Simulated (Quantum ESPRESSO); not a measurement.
# Carriers in InP, part 3 of 5

Aim: where do the bands of InP have their extrema, how heavy are electrons and holes, and what Seebeck coefficient follows?

Quantum ESPRESSO 7.5; DFT PBEsol, scalar-relativistic, plane waves, GBRV ultrasoft pseudopotentials.

So far, gap on the ground-state mesh (eV): step 2 (a first look on a coarse mesh) 0.566; step 3 (relaxation) 0.597. The relaxed cell has a = 5.859 Å (conventional setting).

## (4) Ground state

The self-consistent density of the unstrained cell, on which its band runs build.

The input, scf.in:

```
&CONTROL
  calculation = 'scf'
  prefix      = 'x'
  outdir      = './tmp'
  pseudo_dir  = './pseudo'
  tprnfor     = .true.
  tstress     = .true.
/
&SYSTEM
  ibrav       = 0
  nat         = 2
  ntyp        = 2
  ecutwfc     = 40.0
  ecutrho     = 240.0
  occupations = 'fixed'
  nbnd        = 11
/
&ELECTRONS
  conv_thr         = 1.0d-12
  mixing_beta      = 0.7
  electron_maxstep = 100
/
ATOMIC_SPECIES
 In    114.8180  In.upf
 P      30.9738  P.upf
CELL_PARAMETERS angstrom
     0.000000000    2.929453545    2.929453545
     2.929453545    0.000000000    2.929453545
     2.929453545    2.929453545    0.000000000
ATOMIC_POSITIONS crystal
 In     0.000000000   0.000000000   0.000000000
 P      0.250000000   0.250000000   0.250000000
K_POINTS automatic
 10 10 10 0 0 0
```

Started as:

```
$ OMP_NUM_THREADS=1 mpirun -n 4 pw.x -nk 4 -in scf.in > scf.out
```

The program printed:

```text
[banner, memory and clock lines left out]
Program PWSCF v.7.5

     Message from routine setup:
     using ibrav=0 with symmetry is DISCOURAGED, use correct ibrav instead

     G-vector sticks info

     bravais-lattice index     =            0
     lattice parameter (alat)  =       7.8289  a.u.
     unit-cell volume          =     339.3020 (a.u.)^3
     number of atoms/cell      =            2
     number of atomic types    =            2
     number of electrons       =        18.00
     number of Kohn-Sham states=           11
     kinetic-energy cutoff     =      40.0000  Ry
     charge density cutoff     =     240.0000  Ry
     scf convergence threshold =      1.0E-12
     mixing beta               =       0.7000
     number of iterations used =            8  plain     mixing
     Exchange-correlation= SLA  PW   PSX  PSC
                           (   1   4  10   8   0   0   0)

     celldm(1)=   7.828895  celldm(2)=   0.000000  celldm(3)=   0.000000
     celldm(4)=   0.000000  celldm(5)=   0.000000  celldm(6)=   0.000000

     crystal axes: (cart. coord. in units of alat)
               a(1) = (   0.000000   0.707107   0.707107 )
               a(2) = (   0.707107   0.000000   0.707107 )
               a(3) = (   0.707107   0.707107   0.000000 )

     reciprocal axes: (cart. coord. in units 2 pi/alat)
               b(1) = ( -0.707107  0.707107  0.707107 )
               b(2) = (  0.707107 -0.707107  0.707107 )
               b(3) = (  0.707107  0.707107 -0.707107 )

     PseudoPot. # 1 for In read from file:
     ./pseudo/In.upf
     Pseudo is Ultrasoft + core correction, Zval = 13.0
     Using radial grid of  889 points,  6 beta functions with:
                l(1) =   0
                l(2) =   0
                l(3) =   1
                l(4) =   1
                l(5) =   2
                l(6) =   2
     Q(r) pseudized with  6 coefficients,  rinner =    1.400   1.400   1.400
                                                       1.400   1.400

     PseudoPot. # 2 for P  read from file:
     ./pseudo/P.upf
     Pseudo is Ultrasoft + core correction, Zval =  5.0
     Using radial grid of  903 points,  6 beta functions with:
                l(1) =   0
                l(2) =   0
                l(3) =   1
                l(4) =   1
                l(5) =   2
                l(6) =   2
     Q(r) pseudized with  8 coefficients,  rinner =    1.300   1.300   1.300
                                                       1.300   1.300

     atomic species   valence    mass     pseudopotential
     In               13.00   114.81800     In( 1.00)
     P                 5.00    30.97380     P ( 1.00)

     24 Sym. Ops. (no inversion) found

   Cartesian axes

     site n.     atom                  positions (alat units)
         1        In     tau(   1) = (   0.0000000   0.0000000   0.0000000  )
         2        P      tau(   2) = (   0.3535534   0.3535534   0.3535534  )

     number of k points=    47
                       cart. coord. in units 2pi/alat
        k(    1) = (   0.0000000   0.0000000   0.0000000), wk =   0.0020000
        k(    2) = (   0.0707107   0.0707107  -0.0707107), wk =   0.0160000
        k(    3) = (   0.1414214   0.1414214  -0.1414214), wk =   0.0160000
        k(    4) = (   0.2121320   0.2121320  -0.2121320), wk =   0.0160000
        k(    5) = (   0.2828427   0.2828427  -0.2828427), wk =   0.0160000
        k(    6) = (  -0.3535534  -0.3535534   0.3535534), wk =   0.0080000
        k(    7) = (   0.1414214  -0.0000000   0.0000000), wk =   0.0120000
        k(    8) = (   0.2121320   0.0707107  -0.0707107), wk =   0.0480000
        k(    9) = (   0.2828427   0.1414214  -0.1414214), wk =   0.0480000
        k(   10) = (   0.3535534   0.2121320  -0.2121320), wk =   0.0480000
        k(   11) = (  -0.2828427  -0.4242641   0.4242641), wk =   0.0480000
        k(   12) = (  -0.2121320  -0.3535534   0.3535534), wk =   0.0480000
        k(   13) = (  -0.1414214  -0.2828427   0.2828427), wk =   0.0480000
        k(   14) = (  -0.0707107  -0.2121320   0.2121320), wk =   0.0480000
        k(   15) = (   0.0000000  -0.1414214   0.1414214), wk =   0.0240000
        k(   16) = (   0.2828427  -0.0000000   0.0000000), wk =   0.0120000
[...]
k(   40) = (   0.0000000  -0.2828427   0.4242641), wk =   0.0480000
        k(   41) = (  -0.1414214  -0.5656854   0.7071068), wk =   0.0480000
        k(   42) = (  -0.0707107  -0.4949747   0.6363961), wk =   0.0960000
        k(   43) = (  -0.0000000  -0.4242641   0.5656854), wk =   0.0480000
        k(   44) = (  -0.7071068   0.1414214   0.0000000), wk =   0.0240000
        k(   45) = (  -0.1414214  -0.4242641   0.7071068), wk =   0.0480000
        k(   46) = (  -0.0707107  -0.3535534   0.6363961), wk =   0.0480000
        k(   47) = (  -0.7071068   0.2828427   0.0000000), wk =   0.0240000

     Dense  grid:    21331 G-vectors     FFT dimensions: (  40,  40,  40)

     Smooth grid:    11575 G-vectors     FFT dimensions: (  32,  32,  32)

     Initial potential from superposition of free atoms

     starting charge      16.4998, renormalised to      18.0000
     Starting wfcs are   13 randomized atomic wfcs

     per-process dynamical memory:    35.0 Mb

     Self-consistent Calculation

     iteration #  1     ecut=    40.00 Ry     beta= 0.70
     Davidson diagonalization with overlap
     ethr =  1.00E-02,  avg # of iterations =  3.0

     total energy              =    -147.41948431 Ry
     estimated scf accuracy    <       2.53955471 Ry

     iteration #  2     ecut=    40.00 Ry     beta= 0.70
     Davidson diagonalization with overlap
     ethr =  1.00E-02,  avg # of iterations =  2.0

     total energy              =    -148.42908775 Ry
     estimated scf accuracy    <       1.40180192 Ry

     iteration #  3     ecut=    40.00 Ry     beta= 0.70
     Davidson diagonalization with overlap
     ethr =  7.79E-03,  avg # of iterations =  2.0

     total energy              =    -148.68932117 Ry
     estimated scf accuracy    <       0.01610410 Ry

     iteration #  4     ecut=    40.00 Ry     beta= 0.70
     Davidson diagonalization with overlap
     ethr =  8.95E-05,  avg # of iterations =  2.5

     total energy              =    -148.69340416 Ry
     estimated scf accuracy    <       0.00035932 Ry

     iteration #  5     ecut=    40.00 Ry     beta= 0.70
     Davidson diagonalization with overlap
     c_bands:  1 eigenvalues not converged
     ethr =  2.00E-06,  avg # of iterations =  6.0

     total energy              =    -148.69355594 Ry
     estimated scf accuracy    <       0.00001447 Ry

     iteration #  6     ecut=    40.00 Ry     beta= 0.70
[...]
estimated scf accuracy    <          2.3E-09 Ry

     iteration #  9     ecut=    40.00 Ry     beta= 0.70
     Davidson diagonalization with overlap
     ethr =  1.27E-11,  avg # of iterations =  5.0

     total energy              =    -148.69356466 Ry
     estimated scf accuracy    <          6.6E-10 Ry

     iteration # 10     ecut=    40.00 Ry     beta= 0.70
     Davidson diagonalization with overlap
     ethr =  3.69E-12,  avg # of iterations =  2.1

     total energy              =    -148.69356466 Ry
     estimated scf accuracy    <          1.5E-12 Ry

     iteration # 11     ecut=    40.00 Ry     beta= 0.70
     Davidson diagonalization with overlap
     ethr =  1.00E-13,  avg # of iterations =  6.1

     End of self-consistent calculation

          k = 0.0000 0.0000 0.0000 (  1459 PWs)   bands (ev):

    -7.2615  -7.2615  -7.2615  -7.1069  -7.1069  -4.6644   6.9029   6.9029
     6.9029   7.5001  10.9016

          k = 0.0707 0.0707-0.0707 (  1441 PWs)   bands (ev):

    -7.2742  -7.2564  -7.2564  -7.1066  -7.1066  -4.5480   5.7075   6.7752
     6.7752   8.3134  10.9616

          k = 0.1414 0.1414-0.1414 (  1429 PWs)   bands (ev):

    -7.3064  -7.2442  -7.2442  -7.1053  -7.1053  -4.2133   4.1627   6.4866
     6.4866   8.6356  11.4703

          k = 0.2121 0.2121-0.2121 (  1438 PWs)   bands (ev):

    -7.3437  -7.2318  -7.2318  -7.1017  -7.1017  -3.7113   2.7049   6.1904
     6.1904   8.5092  11.6804

          k = 0.2828 0.2828-0.2828 (  1435 PWs)   bands (ev):

    -7.3728  -7.2240  -7.2240  -7.0959  -7.0959  -3.1734   1.5621   5.9832
     5.9832   8.3537  11.6669

          k =-0.3536-0.3536 0.3536 (  1458 PWs)   bands (ev):

    -7.3837  -7.2219  -7.2219  -7.0934  -7.0934  -2.9073   1.0896   5.9098
     5.9098   8.2944  11.6323

          k = 0.1414-0.0000 0.0000 (  1443 PWs)   bands (ev):

    -7.2836  -7.2516  -7.2516  -7.1106  -7.1035  -4.5095   5.6837   6.5412
     6.5412   8.6858  10.4405

          k = 0.2121 0.0707-0.0707 (  1435 PWs)   bands (ev):

    -7.3102  -7.2416  -7.2392  -7.1138  -7.0997  -4.2480   4.5289   6.2013
     6.2720   9.1910  10.3963

          k = 0.2828 0.1414-0.1414 (  1444 PWs)   bands (ev):

    -7.3427  -7.2311  -7.2262  -7.1136  -7.0957  -3.7993   3.1381   5.9072
     5.9094   9.1719  10.9688

          k = 0.3536 0.2121-0.2121 (  1448 PWs)   bands (ev):

    -7.3710  -7.2233  -7.2175  -7.1080  -7.0918  -3.2582   1.9153   5.5542
     5.7416   9.0150  11.2618

          k =-0.2828-0.4243 0.4243 (  1455 PWs)   bands (ev):

    -7.3857  -7.2198  -7.2147  -7.1004  -7.0921  -2.8644   1.1976   5.3076
     5.7367   8.9235  11.3071

          k =-0.2121-0.3536 0.3536 (  1455 PWs)   bands (ev):

    -7.3817  -7.2197  -7.2172  -7.0982  -7.0961  -2.9568   1.3572   5.2191
     5.8901   8.9402  11.4299

          k =-0.1414-0.2828 0.2828 (  1441 PWs)   bands (ev):

    -7.3599  -7.2250  -7.2235  -7.1059  -7.0968  -3.4396   2.2895   5.3149
     6.1684   9.0524  11.6134

          k =-0.0707-0.2121 0.2121 (  1446 PWs)   bands (ev):

    -7.3276  -7.2380  -7.2325  -7.1104  -7.1002  -3.9665   3.5839   5.6132
     6.4986   9.1546  11.3387

          k = 0.0000-0.1414 0.1414 (  1438 PWs)   bands (ev):

    -7.2948  -7.2509  -7.2449  -7.1095  -7.1034  -4.3589   4.8716   6.1511
     6.7528   8.8832  10.8610

          k = 0.2828-0.0000 0.0000 (  1463 PWs)   bands (ev):

    -7.3363  -7.2262  -7.2262  -7.1230  -7.0947  -4.0659   4.2360   5.8197
     5.8197   9.6108   9.7920

          k = 0.3536 0.0707-0.0707 (  1444 PWs)   bands (ev):

[...]
k = 0.4243 0.1414-0.1414 (  1447 PWs)   bands (ev):

[...]
k =-0.2121-0.4950 0.4950 (  1452 PWs)   bands (ev):

[...]
k =-0.1414-0.4243 0.4243 (  1467 PWs)   bands (ev):

[...]
k =-0.0707-0.3536 0.3536 (  1453 PWs)   bands (ev):

[...]
k = 0.0000-0.2828 0.2828 (  1432 PWs)   bands (ev):

[...]
k = 0.4243 0.0000-0.0000 (  1443 PWs)   bands (ev):

[...]
k = 0.4950 0.0707-0.0707 (  1449 PWs)   bands (ev):

[...]
k =-0.1414-0.5657 0.5657 (  1460 PWs)   bands (ev):

[...]
k =-0.0707-0.4950 0.4950 (  1458 PWs)   bands (ev):

[...]
k =-0.0000-0.4243 0.4243 (  1458 PWs)   bands (ev):

[...]
k = 0.5657-0.0000 0.0000 (  1451 PWs)   bands (ev):

[...]
k =-0.0707-0.6364 0.6364 (  1451 PWs)   bands (ev):

[...]
k = 0.0000-0.5657 0.5657 (  1450 PWs)   bands (ev):

[...]
k =-0.7071 0.0000 0.0000 (  1428 PWs)   bands (ev):

[...]
k = 0.2828 0.1414 0.0000 (  1445 PWs)   bands (ev):

[...]
k = 0.3536 0.2121-0.0707 (  1444 PWs)   bands (ev):

[...]
k =-0.2828-0.4243 0.5657 (  1447 PWs)   bands (ev):

[...]
k =-0.2121-0.3536 0.4950 (  1452 PWs)   bands (ev):

[...]
k = 0.4243 0.1414-0.0000 (  1443 PWs)   bands (ev):

[...]
k =-0.2121-0.4950 0.6364 (  1460 PWs)   bands (ev):

[...]
k =-0.1414-0.4243 0.5657 (  1455 PWs)   bands (ev):

[...]
k =-0.0707-0.3536 0.4950 (  1454 PWs)   bands (ev):

[...]
k = 0.0000-0.2828 0.4243 (  1459 PWs)   bands (ev):

    -7.3848  -7.2139  -7.1978  -7.1182  -7.0942  -2.9850   2.0398   4.0620
     5.5323  10.2351  11.2295

          k =-0.1414-0.5657 0.7071 (  1453 PWs)   bands (ev):

    -7.4259  -7.1799  -7.1697  -7.1443  -7.0786  -2.5785   1.5856   4.3547
     4.6178   9.2827   9.8189

          k =-0.0707-0.4950 0.6364 (  1459 PWs)   bands (ev):

    -7.4244  -7.1875  -7.1669  -7.1371  -7.0838  -2.2836   1.2658   3.8319
     4.5463   9.5733  10.6587

          k =-0.0000-0.4243 0.5657 (  1455 PWs)   bands (ev):

    -7.4128  -7.1997  -7.1718  -7.1264  -7.0922  -2.2837   1.2879   3.5072
     4.7778   9.8291  11.6621

          k =-0.7071 0.1414 0.0000 (  1448 PWs)   bands (ev):

    -7.4395  -7.1700  -7.1626  -7.1461  -7.0764  -2.2118   1.1227   4.2974
     4.2977   9.1641   9.6375

          k =-0.1414-0.4243 0.7071 (  1452 PWs)   bands (ev):

    -7.4104  -7.2021  -7.1726  -7.1281  -7.0897  -2.4246   1.4488   3.7909
     4.6048  10.6720  10.8885

          k =-0.0707-0.3536 0.6364 (  1450 PWs)   bands (ev):

    -7.4123  -7.2032  -7.1683  -7.1259  -7.0925  -2.2505   1.2794   3.6635
     4.4021  10.7759  11.2574

          k =-0.7071 0.2828 0.0000 (  1446 PWs)   bands (ev):

    -7.4200  -7.1959  -7.1639  -7.1313  -7.0885  -2.1649   1.2095   3.9499
     3.9736  10.5900  10.8696

     highest occupied, lowest unoccupied level (ev):     6.9029    7.5001

!    total energy              =    -148.69356466 Ry
     estimated scf accuracy    <          1.4E-13 Ry

     The total energy is the sum of the following terms:
     one-electron contribution =     -55.64787482 Ry
     hartree contribution      =      39.99521322 Ry
     xc contribution           =     -43.28844905 Ry
     ewald contribution        =     -89.75245401 Ry

     convergence has been achieved in  11 iterations

     Forces acting on atoms (cartesian axes, Ry/au):

     atom    1 type  1   force =    -0.00000000   -0.00000000   -0.00000000
     atom    2 type  2   force =    -0.00000000    0.00000000    0.00000000

     Total force =     0.000000     Total SCF correction =     0.000000

     Computing stress (Cartesian axis) and pressure

          total   stress  (Ry/bohr**3)                   (kbar)     P=        0.12
   0.00000079   0.00000000   0.00000000            0.12        0.00        0.00
  -0.00000000   0.00000079   0.00000000           -0.00        0.12        0.00
   0.00000000   0.00000000   0.00000079            0.00        0.00        0.12

     XML data file, charge density, pseudopotentials, collected wavefunctions
```

Wall time 5.5 s (4 MPI ranks of Intel Xeon Platinum 8488C (Sapphire Rapids), shared host); peak memory 0.08 GiB.

At this level the gap is 0.60 eV on the k-mesh of the self-consistent run, which can miss the band edges.

(Continued in part 4 of 5.)

[Launcher and loader lines and one remark on files are left out of these logs.]

[Logs are printed without paths, hosts, clocks, repeated set-up lines and the standing remarks that a program may print on its own settings, such as how far it seeks lower states.]

[Hosts, paths, dates, database ids (printed as entryN), source tags and the programs' standing remarks are cut or masked in the printed files.]
